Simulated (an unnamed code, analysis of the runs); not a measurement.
# Scatterers in a linear Ag chain, part 3 of 6

Which defect blocks the current most, and in which spin?

unnamed code; DFT LDA, plane waves, PAW; relaxation of a chain's period (the session's first sound run).

So far. Step 3 (The wire at its relaxed period): At the computed energy nearest the Fermi level there are 1 channel a spin, and the thermal average gives 1.000 G₀. Step 4 (Relaxing the junction, 13 atoms, spin none): The largest force component on a free atom ends at 0.015 eV/Å, under the limit of 0.03. S ends nearest to Ag at 2.27 Å, Ag at 2.38 Å and Ag at 2.39 Å. 1 atom of the wire itself, hydrogen apart, moved by over 0.45 Å, up to 1.47 Å.

## (5) Transmission between the leads, 13 atoms, defect S placed at the side, bridge site

This step: DFT LDA, plane waves, PAW; transmission of a junction in a chain (unnamed code).

The cell is now read as a scatterer between two semi-infinite leads, named by two sites one period apart. The scattering states in its self-consistent potential are matched to the leads' states at each energy. One point across is taken, as for a wire in vacuum.

input.yaml reads:

```yaml
crystal:
  lattice:
    - [7.5, 0.0, 0.0]
    - [0.0, 7.5, 0.0]
    - [0.0, 0.0, 30.5284161237]
  atoms:
    - { symbol: Ag, position: [0.5, 0.5, 0.0] }
    - { symbol: Ag, position: [0.5, 0.5, 0.083333333] }
    - { symbol: Ag, position: [0.5, 0.5, 0.166666667] }
    - { symbol: Ag, position: [0.5, 0.5, 0.25] }
    - { symbol: Ag, position: [0.5, 0.5046221677, 0.3377087954] }
    - { symbol: Ag, position: [0.5, 0.5115104108, 0.4253965174] }
    - { symbol: Ag, position: [0.5, 0.3038644035, 0.5000371049] }
    - { symbol: Ag, position: [0.5, 0.5116374965, 0.5745796054] }
    - { symbol: Ag, position: [0.5, 0.5149960209, 0.6622717255] }
    - { symbol: Ag, position: [0.5, 0.5, 0.75] }
    - { symbol: Ag, position: [0.5, 0.5, 0.833333333] }
    - { symbol: Ag, position: [0.5, 0.5, 0.916666667] }
    - { symbol: S, position: [0.5, 0.6066069089, 0.5000278704] }
kpoints:
  mp_grid: { grid: [1, 1, 4] }
scf:
  occupations: { method: fermi_dirac, width: 0.05 }
hamiltonian:
  xc: lda
output:
  transmission:
    e_range: [-2, 2]
    de: 0.035
    kmesh: [1, 1]
    reduced_basis: true
    leads: [[11, 0]]
  dos: { projected: true, e_range: [-4, 3] }
  write_potential: true
  write_density: true
  volumetric_format: npy
  elf: true
```

Run with:

```sh
$ dft run input.yaml --threads 4 --pin off --max-ram 8192MiB --backend cpu --events-out ev --progress --plain --runs-dir out
```

Numbers of over 12 decimals in the logs are rounded to 6 here.

The program printed:

```text
[...]
Crystal: 13 atoms, lattice volume = 1717.223 Å³
Basis set: ecut = 420 eV, 33703 PW (Γ)
Bands: 141, of which v1, the nominal top of the filled ones, is band 117 counted from 1 (116 counted from 0)
Symmetry: 2 space group operations
[...]
k-points: 3 of 4 (time reversal used)
[...]
SCF iter   1: F=—  HF=-90343.943645 eV  |F-HF|=—  |Δ(HF+E_count)|=         —  Δρ=3.47e-3  dr2=6.73e-1  ethr=1.77e-3  ⟨swp⟩=7.3  Hψ=1834  notcnv=0  defer=13
[...]
SCF iter  10: F=-90343.875055 eV  HF=-90343.875055 eV  |F-HF|=8.35e-9  |Δ(HF+E_count)|=   1.23e-8  Δρ=6.95e-7  dr2=1.62e-8  ethr=4.27e-11  ⟨swp⟩=3.0  Hψ=920  notcnv=0
SCF 1 converged in 10 iterations: F = -90343.875055 eV  dr2 = 1.62e-8
[...]
transmission: 39 of 234 steps passed
transmission: 78 of 234 steps passed
[...]
transmission: 234 of 234 steps passed
WARN: The output density's exchange-correlation potential varies sharply where the density is thin. Do not read a vacuum level from v_tot or v_xc, or from such a field of the output density. On a cell that repeats whose density bears no net charge and no dipole along the vacuum's axis use v_es (v_loc + v_h of the components); under efield.dipole_correction with no amplitude use v_es + v_field, which holds any externa [...]
SCF converged after 10 iterations
Free energy (F): -90343.875055 eV
[...]
Internal energy: -90343.849819 eV  (E = F + TS)
E sigma→0 (E₀):  -90343.862437 eV
Entropy (-TS):   -0.025236 eV (-1.941 meV/atom)
Fermi energy:    -2.737340 eV
[...]
--- Band table (eV) ---
  k-point 0: bands = [... 113 lower, -3.5471, -3.2647, -3.2188, -3.0112, -2.4238, -2.0642, -1.3976, -1.0628, ... 20 higher]
  k-point 1: bands = [... 113 lower, -3.5264, -3.2696, -3.2646, -2.9370, -2.5251, -1.9437, -1.4767, -1.0565, ... 20 higher]
  k-point 2: bands = [... 113 lower, -3.5023, -3.3130, -3.2646, -2.8520, -2.6287, -1.8000, -1.5969, -1.0517, ... 20 higher]
--- Transmission ---
  basis      : 497 plane waves across, 39 finite elements along
  points     : 1, standing for a mesh of 1 x 1
  unconverged: the k-mesh may be too coarse, since an axis without vacuum has one point: set a kmesh with more there, and mesh_tolerance
[...]
crystal 0  : Ag1, at the sites [11, 0], period 2.5440 Å, over 17.81 Å; its Hamiltonian steps by up to 86.4 meV: too much for a lead, lay more layers or, if its atoms are ordered, name the step of that order
[...]
filled         : 14.1 meV under the level at which it is neutral
    channels       : 1.000000e0 a spin
[...]
junction   : crystal 0 to crystal 0, 0.57 to 28.56 Å
    transmission   : 4.406580e-1 a spin
    error estimate : 4.037404e-5 a spin from the reduction of the transverse basis, at the most 1.038343e-3 at -1.580000 eV
    conductance    : 6.0207e13 S/m² at 300 K (6.0165e13 on every other energy)
    error estimate : 0.1 % from the energy spacing and 0.0 % from band edges of the leads and from resonances (wavevectors taken as independent; lower de), 0.0 % from the reduction of the transverse basis, 9.2 % from the steps of its leads' Hamiltonians or their offsets (lay more layers), 0.8 % from the distance to neutral
    resistance     : 9.3498e-3 Ω µm² beyond half of each lead's own
```

Elapsed: 58 s, on 4 threads of Arm Neoverse V2, shared host; peak memory 2.7 GiB.

Numbers from this step:

```yaml
energy_at_zero_smearing: -90343.8624 eV
transmission_at_the_energy_nearest_the_fermi_level_one_spin: 0.4407
step_of_the_lead_s_hamiltonian: 86.4 meV
conductance_of_the_junction: 0.4371 G₀
```

Transmission, one spin against energy, zero at the Fermi level:

energy (eV), transmission, one spin and a bar:
```
    -2.00      0.145 ####
    -1.90      0.089 ###
    -1.79      0.046 #
    -1.69      0.021 #
    -1.58      0.217 #######
    -1.48      0.000 
    -1.37      0.000 
    -1.23      0.000 
    -1.12      0.005 
    -1.02      0.012 
    -0.92      0.037 #
    -0.81      0.091 ###
    -0.70      0.144 ####
    -0.60      0.184 ######
    -0.49      0.232 #######
    -0.39      0.299 #########
    -0.28      0.376 ###########
    -0.18      0.433 #############
    -0.07      0.451 ##############
    -0.01      0.441 #############
     0.07      0.420 #############
     0.17      0.381 ############
     0.28      0.345 ##########
     0.38      0.321 ##########
     0.48      0.310 #########
     0.59      0.312 #########
     0.69      0.330 ##########
     0.80      0.367 ###########
     0.91      0.433 #############
     1.01      0.548 #################
     1.11      0.751 #######################
     1.22      0.993 ##############################
     1.36      0.465 ##############
     1.47      0.108 ###
     1.57      0.018 #
     1.68      0.001 
     1.78      0.001 
     1.89      0.003 
     1.99      0.005
```

The open channels of the lead, one spin by energy, zero at the Fermi level:

energy (eV), open channels of the lead, one spin and a bar:
```
   -2.000       3.00 ##############################
   -1.790       3.00 ##############################
   -1.615       1.00 ##########
   -1.405       0.00 
   -1.195       0.00 
   -0.985       1.00 ##########
   -0.810       1.00 ##########
   -0.600       1.00 ##########
   -0.390       1.00 ##########
   -0.215       1.00 ##########
   -0.005       1.00 ##########
    0.205       1.00 ##########
    0.415       1.00 ##########
    0.590       1.00 ##########
    0.800       1.00 ##########
    1.010       1.00 ##########
    1.185       1.00 ##########
    1.395       1.00 ##########
    1.605       1.00 ##########
    1.815       1.00 ##########
```

Projected DOS an atom over height of the atomic layer and energy from the Fermi level. Layers: Ag Ag Ag Ag Ag Ag AgS Ag Ag Ag Ag Ag (hydrogen named only where alone); broadened by a Gaussian of 0.15 eV, since few k-points sample the long cell.

Values in states/eV, 22 rows by 12 columns, each cell a mean:
```
 0.1  0.2  0.2  0.1  0.1  0.2  1.2  0.2  0.1  0.1  0.2  0.2
 0.2  0.1  0.2  0.2  0.1  0.2  1.1  0.2  0.1  0.2  0.2  0.1
 0.6  0.1  0.3  0.5  0.1  0.3  0.4  0.3  0.1  0.5  0.3  0.1
 0.4  0.1  0.2  0.4  0.1  0.2  0.2  0.2  0.1  0.4  0.2  0.1
 0.1  0.4  0.1  0.4  0.2  0.2  0.2  0.2  0.2  0.4  0.1  0.4
 0.2  0.6  0.2  0.5  0.4  0.3  0.2  0.3  0.4  0.5  0.2  0.6
 0.6  0.2  0.6  0.2  0.8  0.3  0.3  0.3  0.7  0.2  0.6  0.2
 0.4  0.5  0.6  0.3  1.1  0.4  1.6  0.4  1.1  0.3  0.6  0.5
 0.6  0.8  0.5  0.7  1.3  0.4  1.8  0.4  1.3  0.7  0.5  0.8
 1.0  0.9  1.1  1.3  1.1  0.1  0.3  0.1  1.1  1.3  1.1  0.9
 1.2  1.1  1.3  0.9  0.4  0.1  0.1  0.1  0.4  0.9  1.3  1.1
 1.2  1.1  0.9  0.5  0.3  1.1  1.0  1.1  0.3  0.5  0.9  1.1
 2.5  2.5  2.4  1.7  1.0  2.2  1.9  2.2  0.9  1.6  2.4  2.5
 2.1  2.3  3.3  2.9  2.0  0.8  0.6  0.8  2.0  2.9  3.3  2.3
 3.9  2.3  3.5  3.2  7.3  0.8  0.3  0.8  7.2  3.2  3.6  2.3
 8.3  5.2  8.7  4.2 13.3  1.3  0.5  1.3 13.4  4.2  8.7  5.2
 7.8  8.0  7.4  8.6  6.2  2.1  0.6  2.0  6.3  8.5  7.4  8.0
 3.4  5.8  3.0  6.0  2.1  7.1  1.3  6.9  2.1  6.0  3.0  5.8
 1.5  2.8  1.1  3.4  1.4  9.2  1.7  9.4  1.4  3.4  1.1  2.8
 2.1  2.1  2.1  3.3  2.0  5.4  2.2  5.5  2.0  3.3  2.1  2.0
 2.6  3.3  3.2  2.7  1.5  2.1  1.5  2.1  1.5  2.6  3.2  3.3
 2.0  2.5  1.7  1.0  1.0  1.7  2.5  1.8  1.0  1.0  1.7  2.5
```
Columns: height of the atomic layer (Å) from 0 to 28.0 (not evenly spaced); rows upwards: energy from the Fermi level (eV) from -3.98 to 1.47.

Electrostatic potential energy in the cb plane at fractional x = 0.500, with atoms of Ag and S within 0.2 Å of it. With pseudopotentials it is smooth inside the atoms' cores, unlike the true potential.

Ten even steps from '0' (-41 eV) to '9' (3 eV), each cell a mean:
```
99999999999999999999999999999999999999999999
99999999999999999999999999999999999999999999
99999999999999999999999999999999999999999999
99999999999999999999999999999999999999999999
99999999999999999999999998899999999999999999
99999999999999999999999864579999999999999999
99998899999888999987889620038988789999878999
89864578987446899743468502117864358987434789
78620137873102588410137610027620025884101478
67410026862000487300027752368510004873000378
68510026872001588410137887788620025884101488
88742358986334798743468854468864358997545799
99987789998778999987888620037888889999888999
99999999999999999999998410016899999999999999
99999999999999999999998510026899999999999999
99999999999999999999999742258999999999999999
99999999999999999999999876788999999999999999
99999999999999999999999998899999999999999999
99999999999999999999999999999999999999999999
99999999999999999999999999999999999999999999
```
Columns run along c (16.0 Å, from fractional 0.20 to 0.72 of the cell; values clipped at the 3rd and 97th percentile), rows up along b (7.5 Å). Atoms in or near the plane, at fractional coordinates: Ag at (0.25, 0.50), Ag at (0.34, 0.50), Ag at (0.43, 0.51), Ag at (0.50, 0.30), Ag at (0.57, 0.51), Ag at (0.66, 0.51), S at (0.50, 0.61).

ELF in the cb plane at fractional x = 0.500, with atoms of Ag and S within 0.2 Å of it. It is the smooth field of the valence electrons, not physical close to the nuclei.

Ten even steps from '0' (0.00) to '9' (0.85), each cell a mean:
```
00000000000000000000000000000000000000010000
00000000000010000000000000000000000000010000
00000000000111000000000112210000000000111000
00001000011111100000001356542100000011111110
11111111111222111111113689975211111111222111
11111111112222211111114899997311111112222211
21222221122222221122225986698322221122233211
22234432123454222245424860187335542223454321
22357752125776322467743872386357763224787421
22479863136997422589852588874369973225898521
22368852125786422468742345442257763224676421
22246542123554221245431234422235542123454321
22223321122332221123222357752223321122232221
11122211112222211112222479963222211112222211
11111111112222111111112468863211111111222111
10111110011111110001111245542111100011111110
00000000001111000000001112211100000000111000
00000000000110000000000000000000000000010000
00000000000010000000000000000000000000010000
00000000000000000000000000000000000000000000
```
Columns run along c (16.0 Å, from fractional 0.20 to 0.72 of the cell), rows up along b (7.5 Å). Atoms in or near the plane, at fractional coordinates: Ag at (0.25, 0.50), Ag at (0.34, 0.50), Ag at (0.43, 0.51), Ag at (0.50, 0.30), Ag at (0.57, 0.51), Ag at (0.66, 0.51), S at (0.50, 0.61).

Valence density in the cb plane at fractional x = 0.500, with atoms of Ag and S within 0.2 Å of it. It is the smooth field of the valence electrons, not physical close to the nuclei.

Values in e/Å³, 11 rows by 16 columns, each cell a mean:
```
 0  0  0  0  0  0  0  0  0  0  0  0  0  0  0  0
 0  0  0  0  0  0  0  0  0  0  0  0  0  0  0  0
 0  0  0  0  0  0  0  0  0  0  0  0  0  0  0  0
 0  0  0  0  0  0  0  0  1  1  0  0  0  0  0  0
 0  5  2  1  6  1  3  5  1  1  1  7  2  2  8  1
 1 12  4  2 13  1  6 10  1  1  1 12  3  2 12  1
 0  2  1  0  2  0  1  1  1  4  0  2  0  0  2  0
 0  0  0  0  0  0  0  0  2 14  1  0  0  0  0  0
 0  0  0  0  0  0  0  0  1  4  0  0  0  0  0  0
 0  0  0  0  0  0  0  0  0  0  0  0  0  0  0  0
 0  0  0  0  0  0  0  0  0  0  0  0  0  0  0  0
```
Columns run along c (16.0 Å, from fractional 0.20 to 0.72 of the cell), rows up along b (7.5 Å). Atoms in or near the plane, at fractional coordinates: Ag at (0.25, 0.50), Ag at (0.34, 0.50), Ag at (0.43, 0.51), Ag at (0.50, 0.30), Ag at (0.57, 0.51), Ag at (0.66, 0.51), S at (0.50, 0.61).

By hand: the program gives 6.0207 × 10^13 S/m² over the cell's cross-section of 56.25 Å² = 5.625 × 10^-19 m², so one cell conducts 3.387 × 10^-5 S. Divided by G0 = 2e²/h = 7.748 × 10^-5 S this is 0.437 G0, a resistance of 29.5 kΩ.

The conductance is 0.437 G₀, with 1 channel a spin open in the lead. The lead's Hamiltonian steps by 86.4 meV, which the program calls too much for a lead. The largest term of the program's error estimate is 9 %.

## (6) Conductance and thermopower from T(E), 13 atoms

This step: Landauer integrals over the computed T(E), interpolated linearly between its energies (analysis of the runs above).

Conductance and thermopower are moments of T(E) over the thermal window; sliding the window along E stands for a gate that leaves T(E) rigid.

Numbers from this step:

| Property | Result |
| --- | --- |
| conductance at 300 K, interpolated from T(E) | 0.4369 G₀ |
| thermopower at 300 K | 3.652 μV/K |
| Lorenz number over L0 | 0.9819 |

T(E) held rigid; rough near sharp steps of T(E). The conductance at 300 K by shift of the leads' level:

shift of the leads' level (eV), log10 conductance at 300 K (G₀) and a bar from the least value:
```
    -1.65       -1.5 ###########
    -1.55       -1.3 ##############
    -1.10       -2.2 #
    -1.00       -1.8 #######
    -0.90       -1.3 #############
    -0.80       -1.0 #################
    -0.70       -0.8 ###################
    -0.60       -0.7 #####################
    -0.50       -0.6 ######################
    -0.40       -0.5 #######################
    -0.30       -0.4 #########################
    -0.20       -0.4 ##########################
    -0.10       -0.4 ##########################
     0.00       -0.4 ##########################
     0.10       -0.4 #########################
     0.25       -0.5 #########################
     0.35       -0.5 ########################
     0.45       -0.5 ########################
     0.55       -0.5 ########################
     0.65       -0.5 ########################
     0.75       -0.5 ########################
     0.85       -0.4 #########################
     0.95       -0.3 ##########################
     1.05       -0.2 ############################
     1.15       -0.1 #############################
     1.25        0.0 ##############################
     1.35       -0.3 ###########################
     1.45       -0.8 ####################
     1.55       -1.4 ###########
     1.65       -2.3
```

T(E) held rigid; rough near sharp steps of T(E). Table of thermopower at 300 K by shift of the leads' level:

| shift of the leads' level (eV) | thermopower at 300 K (μV/K) |
| --- | --- |
| -1.65 | -77.5 |
| -1.55 | 92.1 |
| -1.50 | 246 |
| -1.05 | -77.7 |
| -1.00 | -79.8 |
| -0.90 | -65.8 |
| -0.80 | -39.9 |
| -0.75 | -29.2 |
| -0.65 | -17.7 |
| -0.60 | -16.3 |
| -0.50 | -17.2 |
| -0.40 | -17.1 |
| -0.35 | -15.7 |
| -0.25 | -10.6 |
| -0.20 | -7.39 |
| -0.10 | -1.15 |
| 0.00 | 3.65 |
| 0.05 | 5.26 |
| 0.15 | 6.78 |
| 0.20 | 6.78 |
| 0.30 | 5.58 |
| 0.35 | 4.55 |
| 0.45 | 1.97 |
| 0.55 | -0.996 |
| 0.60 | -2.57 |
| 0.70 | -5.88 |
| 0.75 | -7.67 |
| 0.85 | -11.7 |
| 0.95 | -16.6 |
| 1.00 | -19.1 |
| 1.10 | -21.3 |
| 1.15 | -17.2 |
| 1.25 | 12.0 |
| 1.35 | 61.5 |
| 1.40 | 84.4 |
| 1.50 | 118 |
| 1.55 | 134 |
| 1.65 | 195 |

The two levels move by half the bias each and T(E) is held rigid. Current from the zero-bias T(E) against bias:

| bias (V) | current from the zero-bias T(E) (μA) |
| --- | --- |
| 0.000 | 0 |
| 0.100 | 3.38 |
| 0.200 | 6.71 |
| 0.300 | 9.97 |
| 0.400 | 13.1 |
| 0.500 | 16.1 |
| 0.600 | 18.9 |
| 0.700 | 21.5 |
| 0.800 | 24.0 |
| 0.900 | 26.3 |
| 1.000 | 28.5 |
| 1.100 | 30.5 |
| 1.200 | 32.5 |
| 1.300 | 34.4 |
| 1.400 | 36.3 |
| 1.500 | 38.1 |
| 1.600 | 39.9 |
| 1.700 | 41.7 |
| 1.800 | 43.6 |
| 1.900 | 45.5 |
| 2.000 | 47.5 |

By hand, Mott's formula: S = −(π²k²T/3e) d ln T/dE, and π²k²T/3e = 7.33 μV/K × eV at 300 K. The computed T is 0.451 at -0.075 eV and 0.420 at +0.065 eV, so d ln T/dE ≈ -0.506 per eV and S ≈ 3.71 μV/K, against 3.65 from the integrals.

The thermopower is 3.65 μV/K. The Lorenz ratio is 0.98, where the Wiedemann-Franz law gives 1. Moving the level by up to 0.1 eV either way gives -1.2 to 6.3 μV/K.

(Continued in part 4 of 6.)

[Logs are printed without paths, hosts, clocks, repeated set-up lines and the standing remarks that a program may print on its own settings, such as how far it seeks lower states.]

[Hosts, paths, dates, database ids (printed as entryN), source tags and the programs' standing remarks are cut or masked in the printed files.]
